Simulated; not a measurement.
# SrS (001) on TaN(001): work function and capacitance, part 4 of 5

Wanted: Δφ, ε and EOT of SrS (001) on TaN(001).

Plane-wave DFT, LDA, built-in PAW.

So far, work function, upper face (eV): step 2 (the bare metal) 3.60; step 3 (18 atoms, units 1) 2.35; step 6 (20 atoms, units 2) 2.40.

## (8) Single point, 20 atoms, units 2, field -0.1 V/Å

File input.yaml:

```yaml
crystal:
  lattice:
    - [4.25678282, 0.0, 0.0]
    - [0.0, 4.25678282, 0.0]
    - [0.0, 0.0, 30.5091153247]
  atoms:
    - { symbol: Ta, position: [0.0, 0.5, 0.2949938044] }
    - { symbol: Ta, position: [0.5, 0.0, 0.2949938044] }
    - { symbol: "N", position: [0.0, 0.0, 0.2949938044] }
    - { symbol: "N", position: [0.5, 0.5, 0.2949938044] }
    - { symbol: Ta, position: [0.0, 0.0, 0.3672303066] }
    - { symbol: Ta, position: [0.5, 0.5, 0.3672303066] }
    - { symbol: "N", position: [0.0, 0.5, 0.3672303066] }
    - { symbol: "N", position: [0.5, 0.0, 0.3672303066] }
    - { symbol: Ta, position: [0.0, 0.5, 0.4442012832] }
    - { symbol: Ta, position: [0.5, 0.0, 0.4442012832] }
    - { symbol: "N", position: [0.0, 0.0, 0.4403187178] }
    - { symbol: "N", position: [0.5, 0.5, 0.4395157626] }
    - { symbol: Ta, position: [0.0, 0.0, 0.5126849399] }
    - { symbol: Ta, position: [0.5, 0.5, 0.5074695243] }
    - { symbol: "N", position: [0.0, 0.5, 0.5187698863] }
    - { symbol: "N", position: [0.5, 0.0, 0.5187698863] }
    - { symbol: Sr, position: [0.5, 0.5, 0.6113632507] }
    - { symbol: S, position: [0.0, 0.0, 0.6061466052] }
    - { symbol: Sr, position: [0.0, 0.0, 0.7015321028] }
    - { symbol: S, position: [0.5, 0.5, 0.7051463422] }
kpoints:
  mp_grid: { grid: [8, 8, 1] }
hamiltonian:
  xc: lda
scf:
  occupations: { method: fermi_dirac, width: 0.1 }
  convergence: { dr2_threshold: 1.0e-10 }
efield:
  axis: 3
  dipole_correction: true
  ramp_position: 0.97
  ramp_width: 0.06
  amplitude: -0.1
output:
  write_potential: true
  write_density: true
  volumetric_format: npy
```

Started as:

```console
> dft run input.yaml --threads 4 --pin off --max-ram 12288MiB --backend cpu --events-out ev --progress --plain --runs-dir out
```

Numbers of over 12 decimals in the logs are rounded to 6 here.

The program printed:

```text
[...]
Crystal: 20 atoms, lattice volume = 552.831 Å³
Basis set: ecut = 420 eV, 10741 PW (Γ)
Bands: 108, of which v1, the nominal top of the filled ones, is band 88 counted from 1 (87 counted from 0)
Symmetry: 8 space group operations
[...]
k-points: 15 of 64
[...]
k-point 0: bands = [... 84 lower, 3.8363, 3.8460, 4.2905, 4.2905, 5.3055, 5.3055, 5.7042, 6.5231, ... 16 higher]
  k-point 1: bands = [... 84 lower, 3.9985, 4.3218, 4.4849, 4.4959, 5.1337, 5.5041, 5.8164, 6.7485, ... 16 higher]
  k-point 2: bands = [... 84 lower, 4.4715, 4.7851, 5.2039, 5.2921, 5.6594, 5.9484, 6.2871, 6.3884, ... 16 higher]
  k-point 14: bands = [... 84 lower, 7.0889, 7.4700, 7.5992, 7.5992, 7.6680, 7.7057, 8.0089, 8.0776, ... 16 higher]
[key lines of the parts left out:]
SCF converged after 19 iterations
Free energy (F): -89102.294944 eV
Fermi energy:    6.512196 eV
Dipole field:    D = 0.005484 V/Å  (p = 0.016754 e·Å, saw-weighted, corrected)
```

Run time: 88 s. Hardware: 4 threads of Arm Neoverse V1, shared host; peak memory 2 GiB; 5.8 min of CPU time.

The dipole is 0.0168 e·Å.

## (9) Film on the metal, relaxed, 22 atoms, units 3

System of this step: 3 units of SrS (001) on TaN(001). The cell holds 22 atoms: 8 Ta, 8 N, 3 Sr and 3 S. Its edges and angles: a = 4.257 Å, b = 4.257 Å, c = 33.519 Å, α = 90.0°, β = 90.0°, γ = 90.0°. Regions: metal, 16 atoms (8 Ta and 8 N); film, 6 atoms (3 Sr and 3 S). Vacuum lies along c.

The next thickness, treated alike, to see whether the work function has settled and what the added layers screen.

File input.yaml:

```yaml
crystal:
  lattice:
    - [4.25678282, 0.0, 0.0]
    - [0.0, 4.25678282, 0.0]
    - [0.0, 0.0, 33.5191153247]
  atoms:
    - { symbol: Ta, position: [0.0, 0.5, 0.2685035065] }
    - { symbol: Ta, position: [0.5, 0.0, 0.2685035065] }
    - { symbol: "N", position: [0.0, 0.0, 0.2685035065] }
    - { symbol: "N", position: [0.5, 0.5, 0.2685035065] }
    - { symbol: Ta, position: [0.0, 0.0, 0.3342532065] }
    - { symbol: Ta, position: [0.5, 0.5, 0.3342532065] }
    - { symbol: "N", position: [0.0, 0.5, 0.3342532065] }
    - { symbol: "N", position: [0.5, 0.0, 0.3342532065] }
    - { symbol: Ta, position: [0.0, 0.5, 0.4000029064] }
    - { symbol: Ta, position: [0.5, 0.0, 0.4000029064] }
    - { symbol: "N", position: [0.0, 0.0, 0.4000029064] }
    - { symbol: "N", position: [0.5, 0.5, 0.4000029064] }
    - { symbol: Ta, position: [0.0, 0.0, 0.4657526063] }
    - { symbol: Ta, position: [0.5, 0.5, 0.4657526063] }
    - { symbol: "N", position: [0.0, 0.5, 0.4657526063] }
    - { symbol: "N", position: [0.5, 0.0, 0.4657526063] }
    - { symbol: Sr, position: [0.5, 0.5, 0.5518974813] }
    - { symbol: S, position: [0.0, 0.0, 0.5518974813] }
    - { symbol: Sr, position: [0.0, 0.0, 0.6416969874] }
    - { symbol: S, position: [0.5, 0.5, 0.6416969874] }
    - { symbol: Sr, position: [0.5, 0.5, 0.7314964935] }
    - { symbol: S, position: [0.0, 0.0, 0.7314964935] }
kpoints:
  mp_grid: { grid: [8, 8, 1] }
hamiltonian:
  xc: lda
scf:
  occupations: { method: fermi_dirac, width: 0.1 }
  convergence: { dr2_threshold: 1.0e-09 }
efield:
  axis: 3
  dipole_correction: true
  ramp_position: 0.97
  ramp_width: 0.06
relax:
  f_tol: 0.01
  max_steps: 90
  constraints: [{ sites: [0, 1, 2, 3, 4, 5, 6, 7] }]
output:
  write_potential: true
  write_density: true
  volumetric_format: npy
```

The program printed:

```text
[...]
Crystal: 22 atoms, lattice volume = 607.373 Å³
Basis set: ecut = 420 eV, 11825 PW (Γ)
Bands: 118, of which v1, the nominal top of the filled ones, is band 96 counted from 1 (95 counted from 0)
Symmetry: 8 space group operations
[...]
k-points: 15 of 64
[...]
- { symbol: N, position: [0.500000, 0.0, 0.472067] }
    - { symbol: Sr, position: [0.500000, 0.500000, 0.556224] }
    - { symbol: S, position: [-9.990884475856902e-19, 0, 0.551244] }
    - { symbol: Sr, position: [-1.136910751314699e-18, 0, 0.640954] }
    - { symbol: S, position: [0.500000, 0.500000, 0.641679] }
    - { symbol: Sr, position: [0.500000, 0.500000, 0.727205] }
    - { symbol: S, position: [-5.1901475970391625e-18, 0.0, 0.728104] }
[key lines of the parts left out:]
SCF converged after 8 iterations
Free energy (F): -93420.628885 eV
Fermi energy:    6.640867 eV
Dipole field:    D = 0.055907 V/Å  (p = 0.187656 e·Å, saw-weighted, corrected)
Work function:   Φ+ = 2.2832 eV   Φ− = 4.1572 eV
```

Run time: 5 min. Hardware: 4 threads; peak memory 2 GiB; 20 min of CPU time.

Step by step:

```
step  energy less that of the first step (eV)  largest force component (eV/Å)
   1                                   0.0000                          4.3013
   2                                  -0.7569                          0.7353
   3                                  -0.8821                          0.3221
   4                                  -0.9019                          0.1235
   5                                  -0.9034                          0.0475
   6                                  -0.9042                          0.0141
   7                                  -0.9043                          0.0096
```

The run keeps the 8 symmetry operations that it works with, so distortions that break them were not tested.

The atoms that moved most (Å):

```
atom     dx     dy      dz  length
 N16  0.000  0.000   0.212   0.212
 N15  0.000  0.000   0.212   0.212
Sr17  0.000  0.000   0.145   0.145
Sr21  0.000  0.000  -0.144   0.144
Ta10  0.000  0.000   0.143   0.143
 Ta9  0.000  0.000   0.143   0.143
Ta14  0.000  0.000  -0.132   0.132
 S22  0.000  0.000  -0.114   0.114
```

The relaxed structure:

```cif
data_structure
_symmetry_space_group_name_H-M 'P 1'
_symmetry_Int_Tables_number 1
_cell_length_a 4.2568
_cell_length_b 4.2568
_cell_length_c 33.5191
_cell_angle_alpha 90.000
_cell_angle_beta 90.000
_cell_angle_gamma 90.000
_cell_volume 607.37
loop_
_atom_site_label
_atom_site_type_symbol
_atom_site_fract_x
_atom_site_fract_y
_atom_site_fract_z
_atom_site_occupancy
Ta1 Ta 0.00000 0.50000 0.26850 1
Ta2 Ta 0.50000 0.00000 0.26850 1
N3 N 0.00000 0.00000 0.26850 1
N4 N 0.50000 0.50000 0.26850 1
Ta5 Ta 0.00000 0.00000 0.33425 1
Ta6 Ta 0.50000 0.50000 0.33425 1
N7 N 0.00000 0.50000 0.33425 1
N8 N 0.50000 0.00000 0.33425 1
Ta9 Ta 0.00000 0.50000 0.40428 1
Ta10 Ta 0.50000 0.00000 0.40428 1
N11 N 0.00000 0.00000 0.40074 1
N12 N 0.50000 0.50000 0.40001 1
Ta13 Ta 0.00000 0.00000 0.46687 1
Ta14 Ta 0.50000 0.50000 0.46181 1
N15 N 0.00000 0.50000 0.47207 1
N16 N 0.50000 0.00000 0.47207 1
Sr17 Sr 0.50000 0.50000 0.55622 1
S18 S 0.00000 0.00000 0.55124 1
Sr19 Sr 0.00000 0.00000 0.64095 1
S20 S 0.50000 0.50000 0.64168 1
Sr21 Sr 0.50000 0.50000 0.72720 1
S22 S 0.00000 0.00000 0.72810 1
```

The relaxation took 7 steps and lowered the energy by 0.90 eV; the largest force on the free atoms ends at 0.0096 eV/Å.

The work function is now 2.28 eV, -1.32 eV from the bare metal.

## (10) Single point, 22 atoms, units 3, field 0.1 V/Å

File input.yaml:

```yaml
crystal:
  lattice:
    - [4.25678282, 0.0, 0.0]
    - [0.0, 4.25678282, 0.0]
    - [0.0, 0.0, 33.5191153247]
  atoms:
    - { symbol: Ta, position: [0.0, 0.5, 0.2685035065] }
    - { symbol: Ta, position: [0.5, 0.0, 0.2685035065] }
    - { symbol: "N", position: [0.0, 0.0, 0.2685035065] }
    - { symbol: "N", position: [0.5, 0.5, 0.2685035065] }
    - { symbol: Ta, position: [0.0, 0.0, 0.3342532065] }
    - { symbol: Ta, position: [0.5, 0.5, 0.3342532065] }
    - { symbol: "N", position: [0.0, 0.5, 0.3342532065] }
    - { symbol: "N", position: [0.5, 0.0, 0.3342532065] }
    - { symbol: Ta, position: [0.0, 0.5, 0.4042766307] }
    - { symbol: Ta, position: [0.5, 0.0, 0.4042766307] }
    - { symbol: "N", position: [0.0, 0.0, 0.4007353605] }
    - { symbol: "N", position: [0.5, 0.5, 0.4000066998] }
    - { symbol: Ta, position: [0.0, 0.0, 0.466869056] }
    - { symbol: Ta, position: [0.5, 0.5, 0.4618142378] }
    - { symbol: "N", position: [0.0, 0.5, 0.4720667705] }
    - { symbol: "N", position: [0.5, 0.0, 0.4720667705] }
    - { symbol: Sr, position: [0.5, 0.5, 0.5562238924] }
    - { symbol: S, position: [0.0, 0.0, 0.5512444341] }
    - { symbol: Sr, position: [0.0, 0.0, 0.6409538536] }
    - { symbol: S, position: [0.5, 0.5, 0.6416794837] }
    - { symbol: Sr, position: [0.5, 0.5, 0.7272047562] }
    - { symbol: S, position: [0.0, 0.0, 0.7281039894] }
kpoints:
  mp_grid: { grid: [8, 8, 1] }
hamiltonian:
  xc: lda
scf:
  occupations: { method: fermi_dirac, width: 0.1 }
  convergence: { dr2_threshold: 1.0e-10 }
efield:
  axis: 3
  dipole_correction: true
  ramp_position: 0.97
  ramp_width: 0.06
  amplitude: 0.1
output:
  write_potential: true
  write_density: true
  volumetric_format: npy
```

The program printed:

```text
[...]
Crystal: 22 atoms, lattice volume = 607.373 Å³
Basis set: ecut = 420 eV, 11825 PW (Γ)
Bands: 118, of which v1, the nominal top of the filled ones, is band 96 counted from 1 (95 counted from 0)
Symmetry: 8 space group operations
[...]
k-points: 15 of 64
[...]
k-point 0: bands = [... 92 lower, 4.1612, 4.1612, 4.3976, 4.3976, 5.4056, 5.4056, 5.8001, 6.5128, ... 18 higher]
  k-point 1: bands = [... 92 lower, 4.0861, 4.4209, 4.5786, 4.5872, 5.2328, 5.5950, 5.9179, 6.8384, ... 18 higher]
  k-point 2: bands = [... 92 lower, 4.5682, 4.8798, 5.2960, 5.3827, 5.7477, 6.0230, 6.4018, 6.4765, ... 18 higher]
  k-point 14: bands = [... 92 lower, 6.9688, 7.5851, 7.6829, 7.6829, 7.7558, 7.7953, 8.0850, 8.1392, ... 18 higher]
[key lines of the parts left out:]
SCF converged after 21 iterations
Free energy (F): -93420.656894 eV
Fermi energy:    6.597423 eV
Dipole field:    D = 0.110949 V/Å  (p = 0.372408 e·Å, saw-weighted, corrected)
```

Elapsed: 2 min, on 4 threads; peak memory 2.2 GiB.

The dipole is 0.372 e·Å.

## (11) Single point, 22 atoms, units 3, field -0.1 V/Å

input.yaml, as its differences from that of step 10:

```diff
@@ -40,3 +40,3 @@
   ramp_width: 0.06
-  amplitude: 0.1
+  amplitude: -0.1
 output:
```

The program printed:

```text
[...]
Crystal: 22 atoms, lattice volume = 607.373 Å³
Basis set: ecut = 420 eV, 11825 PW (Γ)
Bands: 118, of which v1, the nominal top of the filled ones, is band 96 counted from 1 (95 counted from 0)
Symmetry: 8 space group operations
[...]
k-points: 15 of 64
[...]
k-point 0: bands = [... 92 lower, 4.1293, 4.1293, 4.4753, 4.4753, 5.4866, 5.4866, 5.8967, 6.5339, ... 18 higher]
  k-point 1: bands = [... 92 lower, 4.1666, 4.5003, 4.6588, 4.6685, 5.3139, 5.6801, 6.0111, 6.9010, ... 18 higher]
  k-point 2: bands = [... 92 lower, 4.6481, 4.9611, 5.3766, 5.4634, 5.8289, 6.1217, 6.4809, 6.5565, ... 18 higher]
  k-point 14: bands = [... 92 lower, 7.0531, 7.6664, 7.7641, 7.7641, 7.8368, 7.8760, 8.1661, 8.2176, ... 18 higher]
[key lines of the parts left out:]
SCF converged after 23 iterations
Free energy (F): -93420.619390 eV
Fermi energy:    6.679539 eV
Dipole field:    D = 0.000613 V/Å  (p = 0.002056 e·Å, saw-weighted, corrected)
```

Wall time 2.2 min (4 threads); peak memory 2.2 GiB; 8.8 min of CPU time.

The dipole is 0.00206 e·Å.

## (12) Film on the metal, relaxed, 26 atoms, units 5

System of this step: 5 units of SrS (001) on TaN(001). The cell holds 26 atoms: 8 Ta, 8 N, 5 Sr and 5 S. Cell: a = 4.257 Å, b = 4.257 Å, c = 39.539 Å, α = 90.0°, β = 90.0°, γ = 90.0°. Regions: metal, 16 atoms (8 Ta and 8 N); film, 10 atoms (5 Sr and 5 S). Vacuum lies along c.

The next thickness, treated alike, to see whether the work function has settled and what the added layers screen.

File input.yaml:

```yaml
crystal:
  lattice:
    - [4.25678282, 0.0, 0.0]
    - [0.0, 4.25678282, 0.0]
    - [0.0, 0.0, 39.5391153247]
  atoms:
    - { symbol: Ta, position: [0.0, 0.5, 0.2276226953] }
    - { symbol: Ta, position: [0.5, 0.0, 0.2276226953] }
    - { symbol: "N", position: [0.0, 0.0, 0.2276226953] }
    - { symbol: "N", position: [0.5, 0.5, 0.2276226953] }
    - { symbol: Ta, position: [0.0, 0.0, 0.2833617212] }
    - { symbol: Ta, position: [0.5, 0.5, 0.2833617212] }
    - { symbol: "N", position: [0.0, 0.5, 0.2833617212] }
    - { symbol: "N", position: [0.5, 0.0, 0.2833617212] }
    - { symbol: Ta, position: [0.0, 0.5, 0.3391007472] }
    - { symbol: Ta, position: [0.5, 0.0, 0.3391007472] }
    - { symbol: "N", position: [0.0, 0.0, 0.3391007472] }
    - { symbol: "N", position: [0.5, 0.5, 0.3391007472] }
    - { symbol: Ta, position: [0.0, 0.0, 0.3948397731] }
    - { symbol: Ta, position: [0.5, 0.5, 0.3948397731] }
    - { symbol: "N", position: [0.0, 0.5, 0.3948397731] }
    - { symbol: "N", position: [0.5, 0.0, 0.3948397731] }
    - { symbol: Sr, position: [0.5, 0.5, 0.4678687212] }
    - { symbol: S, position: [0.0, 0.0, 0.4678687212] }
    - { symbol: Sr, position: [0.0, 0.0, 0.5439958671] }
    - { symbol: S, position: [0.5, 0.5, 0.5439958671] }
    - { symbol: Sr, position: [0.5, 0.5, 0.620123013] }
    - { symbol: S, position: [0.0, 0.0, 0.620123013] }
    - { symbol: Sr, position: [0.0, 0.0, 0.6962501588] }
    - { symbol: S, position: [0.5, 0.5, 0.6962501588] }
    - { symbol: Sr, position: [0.5, 0.5, 0.7723773047] }
    - { symbol: S, position: [0.0, 0.0, 0.7723773047] }
kpoints:
  mp_grid: { grid: [8, 8, 1] }
hamiltonian:
  xc: lda
scf:
  occupations: { method: fermi_dirac, width: 0.1 }
  convergence: { dr2_threshold: 1.0e-09 }
efield:
  axis: 3
  dipole_correction: true
  ramp_position: 0.97
  ramp_width: 0.06
relax:
  f_tol: 0.01
  max_steps: 90
  constraints: [{ sites: [0, 1, 2, 3, 4, 5, 6, 7] }]
output:
  write_potential: true
  write_density: true
  volumetric_format: npy
```

The program printed:

```text
[...]
Crystal: 26 atoms, lattice volume = 716.457 Å³
Basis set: ecut = 420 eV, 13917 PW (Γ)
Bands: 138, of which v1, the nominal top of the filled ones, is band 112 counted from 1 (111 counted from 0)
Symmetry: 8 space group operations
[...]
k-points: 15 of 64
[...]
- { symbol: S, position: [0, 0.0, 0.466982] }
    - { symbol: Sr, position: [0, 0.0, 0.543313] }
    - { symbol: S, position: [0.5, 0.5, 0.543770] }
    - { symbol: Sr, position: [0.5, 0.5, 0.618006] }
    - { symbol: S, position: [0, 0.0, 0.617283] }
    - { symbol: Sr, position: [0, 0.0, 0.692078] }
    - { symbol: S, position: [0.5, 0.5, 0.691838] }
    - { symbol: Sr, position: [0.5, 0.5, 0.764574] }
    - { symbol: S, position: [0, 0.0, 0.765905] }
[key lines of the parts left out:]
SCF converged after 8 iterations
Free energy (F): -102057.302301 eV
Fermi energy:    6.759299 eV
Dipole field:    D = 0.040984 V/Å  (p = 0.162270 e·Å, saw-weighted, corrected)
Work function:   Φ+ = 2.5404 eV   Φ− = 4.1608 eV
```

Run time: 8.5 min. Hardware: 4 threads; peak memory 2.5 GiB.

Step by step:

```
step  energy less that of the first step (eV)  largest force component (eV/Å)
   1                                   0.0000                          4.3079
   2                                  -0.7688                          0.7275
   3                                  -0.9171                          0.3119
   4                                  -0.9375                          0.1431
   5                                  -0.9396                          0.0407
   6                                  -0.9405                          0.0168
   7                                  -0.9406                          0.0044
```

The run keeps the 8 symmetry operations that it works with, so distortions that break them were not tested.

The atoms that moved most (Å):

```
atom     dx     dy      dz  length
Sr25  0.000  0.000  -0.309   0.309
 S26  0.000  0.000  -0.256   0.256
 N16  0.000  0.000   0.210   0.210
 N15  0.000  0.000   0.210   0.210
 S24  0.000  0.000  -0.174   0.174
Sr23  0.000  0.000  -0.165   0.165
Sr17  0.000  0.000   0.148   0.148
Ta10  0.000  0.000   0.144   0.144
```

Final coordinates:

```xyz
26
Lattice="4.2568 0.0000 0.0000 0.0000 4.2568 0.0000 0.0000 0.0000 39.5391" Properties=species:S:1:pos:R:3
Ta    0.0000    2.1284    9.0000
Ta    2.1284    0.0000    9.0000
N     0.0000    0.0000    9.0000
N     2.1284    2.1284    9.0000
Ta    0.0000    0.0000   11.2039
Ta    2.1284    2.1284   11.2039
N     0.0000    2.1284   11.2039
N     2.1284    0.0000   11.2039
Ta    0.0000    2.1284   13.5516
Ta    2.1284    0.0000   13.5516
N     0.0000    0.0000   13.4312
N     2.1284    2.1284   13.4082
Ta    0.0000    0.0000   15.6519
Ta    2.1284    2.1284   15.4794
N     0.0000    2.1284   15.8217
N     2.1284    0.0000   15.8217
Sr    2.1284    2.1284   18.6475
S     0.0000    0.0000   18.4641
Sr    0.0000    0.0000   21.4821
S     2.1284    2.1284   21.5002
Sr    2.1284    2.1284   24.4354
S     0.0000    0.0000   24.4068
Sr    0.0000    0.0000   27.3641
S     2.1284    2.1284   27.3547
Sr    2.1284    2.1284   30.2306
S     0.0000    0.0000   30.2832
```

Running mean over 2.204 and then 3.01 Å of the planar mean; the ramp of the sawtooth is left out. Electron's electrostatic potential energy less the Fermi level against z:

z (Å), electron's electrostatic potential energy less the Fermi level (eV) and a bar from the least value:
```
        4        4.2 ##############################
        5        4.1 ##############################
        6        3.4 #############################
        7       -0.1 #######################
        8       -5.9 ##############
        9      -11.4 #####
       10      -14.0 #
       11      -14.0 #
       12      -13.8 #
       13      -14.0 #
       14      -14.4 
       15      -13.9 #
       16      -10.7 ######
       17       -8.0 ##########
       18       -6.5 #############
       19       -6.1 #############
       20       -6.3 #############
       21       -6.2 #############
       22       -6.1 #############
       23       -6.1 #############
       24       -5.9 ##############
       25       -6.0 ##############
       26       -6.0 ##############
       27       -5.9 ##############
       28       -6.1 ##############
       29       -6.1 #############
       30       -5.8 ##############
       31       -4.1 #################
       32       -0.8 ######################
       33        1.9 ##########################
       34        2.5 ###########################
       35        2.5 ###########################
       36        2.5 ###########################
```

The relaxation took 7 steps and lowered the energy by 0.94 eV; the largest force on the free atoms ends at 0.0044 eV/Å.

By hand: a sheet of dipoles makes a step −p/(ε₀A) in the electron's potential. With e/ε₀ = 180.95 V·Å, p = 0.1623 e·Å and A = 18.12 Å², that is −180.95 × (0.1623) / 18.12 = -1.620 eV, and the two vacuum levels of the run differ by -1.620 eV.

The work function is now 2.54 eV, -1.06 eV from the bare metal.

[end of part 4 of 5]

[Logs are printed without paths, hosts, clocks, repeated set-up lines and the standing remarks that a program may print on its own settings, such as how far it seeks lower states.]

[Hosts, paths, dates, database ids (printed as entryN), source tags and the programs' standing remarks are cut or masked in the printed files.]

[Maps of the electrostatic potential energy from the program leave out the sawtooth potential of an applied field or a dipole correction, so their vacuum need not be flat; planar profiles and work functions include it.]
